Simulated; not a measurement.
# AgBr/CaSe: band offsets and transmission through a thin layer, part 5 of 5

Aim: the band alignment of AgBr/CaSe and what a thin layer of the second crystal passes. The lead is AgBr rock salt(001) and the layer set into it CaSe rock salt(001), on a common net of side 4.214 Å (+2.1 % and +0.0 % against typed lattice constants near PBE's). Layer spacings come from each crystal relaxed along the normal on that net, and the joins take the mean spacing. The first steps treat the bulk crystals alone. PBEsol has lattice constants of its own, so the true strain differs.

PBEsol DFT, plane waves, PAW files (the session's first sound run).

So far. Step 11 (Aligning the bands): The valence offset is -0.13 eV. Inside the windows the averaged potential varies by 0.0032 eV at most, within the program's limit of 0.03 eV. By hand: the valence edge lies +3.040 eV from the mean potential in the first crystal and +2.169 eV in the second, and the means differ by +0.741 eV across the join, so the offset is (+2.169) − (+3.040) + (+0.741) = -0.129 eV. Step 13 (Relaxation): The largest force component on a free atom ends at 0.019 eV/Å.

**15. Band offsets on the relaxed joins**

This step: Band offsets by the line-up of averaged potentials, PBEsol DFT, plane waves, PAW files.

The spacings at the joins set the interface dipole, so the alignment is repeated on the relaxed stack.

The input, align.yaml:

```yaml
offset:
  left: { bulk: { run: AgBr.run }, window: [4.803, 10.235], period: 2.7156 }
  right: { bulk: { run: CaSe.run }, window: [20.499, 25.333], period: 2.9206 }
  interface: { run: relaxed.run, axis: 3 }
```

On the command line:

```sh
dft align-bands align.yaml -- --threads 8 --pin off
```

Numbers of over 12 decimals in the logs are rounded to 6 here.

Log:

```text
valence offset -0.732 eV, conduction offset +0.877 eV (right less left)
[...]
line-up +0.1386 eV
```

Elapsed: 0.26 s, on 8 threads of Arm Neoverse V2, shared host.

This step gave:

- valence-band offset: -0.7322 eV
- conduction-band offset: 0.8766 eV
- line-up of the mean potentials: 0.1386 eV
- climb of the potential across the left window: 1.15e-4 eV
- climb of the potential across the right window: -0.01876 eV

The valence offset is -0.73 eV. Inside the windows the averaged potential varies by 0.021 eV at most, within the program's limit of 0.03 eV. By hand: the valence edge lies +3.040 eV from the mean potential in the first crystal and +2.169 eV in the second, and the means differ by +0.139 eV across the join, so the offset is (+2.169) − (+3.040) + (+0.139) = -0.732 eV.

**16. A repeat with changed settings**

This step: PBEsol DFT, plane waves, PAW files; ballistic transmission by layer matching, the first crystal as both leads; changed: scf.mixing.preconditioner = "kerker", scf.n_extra_bands = 1, scf.initial_density.chi_scale = 0.1.

System of this step: AgBr (6) / CaSe (1). The cell holds 14 atoms: 6 Br, 6 Ag, 1 Se and 1 Ca. Cell: a = 4.214 Å, b = 4.214 Å, c = 19.444 Å, α = 83.8°, β = 83.8°, γ = 90.0°. Regions: 0: AgBr, 12 atoms (6 Br and 6 Ag); 1: CaSe, 2 atoms (1 Se and 1 Ca). The structure's axis is c.

This run repeats an earlier one, its twin (the barrier run, AgBr 6 / CaSe 1), with three settings changed (scf.mixing.preconditioner, scf.n_extra_bands, scf.initial_density.chi_scale; files written aside). It is meant to test whether the numerical route changes the result or only the time. Where the input is shown as a difference, that is against the step before, not the twin.

The input, input.yaml:

```yaml
crystal:
  lattice:
    - [4.214, 0.0, 0.0]
    - [0.0, 4.214, 0.0]
    - [2.107, 2.107, 19.213902763]
  atoms:
    - { symbol: Br, position: [0.0, 0.0, 0.0] }
    - { symbol: Ag, position: [0.5, 0.5, 0.0] }
    - { symbol: Br, position: [0.4293335287, 0.4293335287, 0.1413329427] }
    - { symbol: Ag, position: [-0.0706664713, -0.0706664713, 0.1413329427] }
    - { symbol: Br, position: [-0.1413329427, -0.1413329427, 0.2826658853] }
    - { symbol: Ag, position: [0.3586670573, 0.3586670573, 0.2826658853] }
    - { symbol: Br, position: [0.288000586, 0.288000586, 0.423998828] }
    - { symbol: Ag, position: [-0.211999414, -0.211999414, 0.423998828] }
    - { symbol: Br, position: [-0.2826658853, -0.2826658853, 0.5653317706] }
    - { symbol: Ag, position: [0.2173341147, 0.2173341147, 0.5653317706] }
    - { symbol: Br, position: [0.1466676434, 0.1466676434, 0.7066647133] }
    - { symbol: Ag, position: [-0.3533323566, -0.3533323566, 0.7066647133] }
    - { symbol: Se, position: [-0.4266661783, -0.4266661783, 0.8533323566] }
    - { symbol: Ca, position: [0.0733338217, 0.0733338217, 0.8533323566] }
kpoints:
  mp_grid: { grid: [6, 6, 1] }
scf:
  occupations: { method: fermi_dirac, width: 0.02585 }
  max_iter: 120
  mixing: { preconditioner: kerker }
  n_extra_bands: 1
  initial_density: { chi_scale: 0.1 }
hamiltonian:
  xc: pbesol
output:
  eigenvalues: true
  transmission:
    leads: [[4, 6]]
    kpoints: [[0.0, 0.0], [0.0, 0.5]]
    e_range: [-1.66, 2.14]
    de: 0.05
  write_potential: true
  write_density: true
  volumetric_format: npy
```

On the command line:

```sh
dft run input.yaml --threads 8 --pin off --max-ram 20480MiB --backend cpu --events-out ev --progress --plain --runs-dir out
```

Log:

```text
[...]
Crystal: 14 atoms, lattice volume = 341.197 Å³
Basis set: ecut = 420 eV, 6605 PW (Γ)
Bands: 92, of which v1, the nominal top of the filled ones, is band 91 counted from 1 (90 counted from 0)
Symmetry: 4 space group operations
k-points: 13 of 36
[...]
SCF iter   1: F=—  HF=-68822.672427 eV  |F-HF|=—  |Δ(HF+E_count)|=         —  Δρ=2.14e-1  dr2=2.42e3  ethr=3.10e-3  ⟨swp⟩=11.3  Hψ=8416  notcnv=0
[...]
SCF iter  20: F=-68777.339308 eV  HF=-68777.339308 eV  |F-HF|=9.23e-9  |Δ(HF+E_count)|=   3.86e-8  Δρ=1.89e-6  dr2=2.66e-8  ethr=5.49e-11  ⟨swp⟩=3.9  Hψ=3119  notcnv=0
SCF 1 converged in 20 iterations: F = -68777.339308 eV  dr2 = 2.66e-8
[...]
transmission: 15 of 64 steps passed
transmission: 26 of 64 steps passed
[...]
transmission: 64 of 64 steps passed
SCF converged after 20 iterations
Free energy (F): -68777.339308 eV
[...]
Internal energy: -68777.339220 eV  (E = F + TS)
E sigma→0 (E₀):  -68777.339264 eV
Entropy (-TS):   -0.000088 eV (-0.006 meV/atom)
Fermi energy:    8.226825 eV
[...]
--- Band table (eV; the first three rows and the last of 13) ---
  k-point 0: bands = [... 87 lower, 5.9984, 6.3543, 7.5471, 7.5471, 8.3662]
  k-point 1: bands = [... 87 lower, 6.7705, 6.9743, 7.0998, 7.3720, 9.2122]
  k-point 2: bands = [... 87 lower, 7.1293, 7.2355, 7.3620, 7.7926, 10.6926]
  k-point 12: bands = [... 87 lower, 6.1143, 6.5144, 6.5145, 6.6140, 9.3245]
--- Transmission ---
  basis      : 149 plane waves across, 32 finite elements along
  points     : 2, as listed
[...]
channels       : 5.000000e-1 a spin
[...]
slowest decay  : 0.1629 /Å at (0.0000, 0.5000)
  junction   : crystal 0 to crystal 0, 7.49 to 23.99 Å
    transmission   : 7.809386e-2 a spin
[...]
```

Run time: 14 s. Hardware: 8 threads; peak memory 1.6 GiB.

This step gave:

```
free energy                      : -68777.3393 eV
Fermi energy                     : 8.227 eV
potential step in the lower lead : 3.6 meV
```

One spin. Table of transmission, mean over the listed wavevectors by energy, zero at the Fermi level:

| energy (eV) | transmission, mean over the listed wavevectors |
| --- | --- |
| -1.66 | 0.468 |
| -1.56 | 0.461 |
| -1.46 | 0.453 |
| -1.36 | 0.445 |
| -1.26 | 0.435 |
| -1.16 | 0.423 |
| -1.06 | 0.707 |
| -0.96 | 0.534 |
| -0.86 | 0.370 |
| -0.76 | 0.341 |
| -0.61 | 0.275 |
| -0.51 | 0.201 |
| -0.41 | 0.0721 |
| -0.31 | 0 |
| -0.21 | 0 |
| -0.11 | 0 |
| -0.01 | 0.0781 |
| 0.09 | 0.209 |
| 0.19 | 0.293 |
| 0.29 | 0.353 |
| 0.39 | 0.396 |
| 0.49 | 0.430 |
| 0.59 | 0.457 |
| 0.69 | 0.479 |
| 0.79 | 0.495 |
| 0.89 | 0.496 |
| 0.99 | 0.505 |
| 1.09 | 0.511 |
| 1.24 | 0.516 |
| 1.34 | 0.518 |
| 1.44 | 0.519 |
| 1.54 | 0.520 |
| 1.64 | 0.520 |
| 1.74 | 0.519 |
| 1.84 | 0.518 |
| 1.94 | 0.516 |
| 2.04 | 0.513 |
| 2.14 | 0.510 |

The mean transmission between -1.66 and +2.14 eV is 0.393 against 0.393 in the twin: no change within 1 %.

**17. Summary of results**

```
valence-band offset (barrier less lead)    : -0.129 eV
conduction-band offset (barrier less lead) : 1.48 eV
valence-band offset, relaxed joins         : -0.732 eV
conduction-band offset, relaxed joins      : 0.877 eV
```

**Reading.** On joins as laid the valence offset is -0.13 eV and the conduction offset +1.48 eV. The second crystal's gap straddles the lead's (type I), so it is a barrier for electrons and for holes. The offsets join the lowest edges, whatever their valley, so carriers of one wavevector can meet a higher barrier. On relaxed joins the offsets are -0.73 and +0.88 eV, of the same type. A semilocal functional narrows gaps, and that error enters the offsets. The transmission is the mean over the listed wavevectors alone, without spin-orbit coupling.

[Logs are printed without paths, hosts, clocks, repeated set-up lines and the standing remarks that a program may print on its own settings, such as how far it seeks lower states.]

[Hosts, paths, dates, database ids (printed as entryN), source tags and the programs' standing remarks are cut or masked in the printed files.]
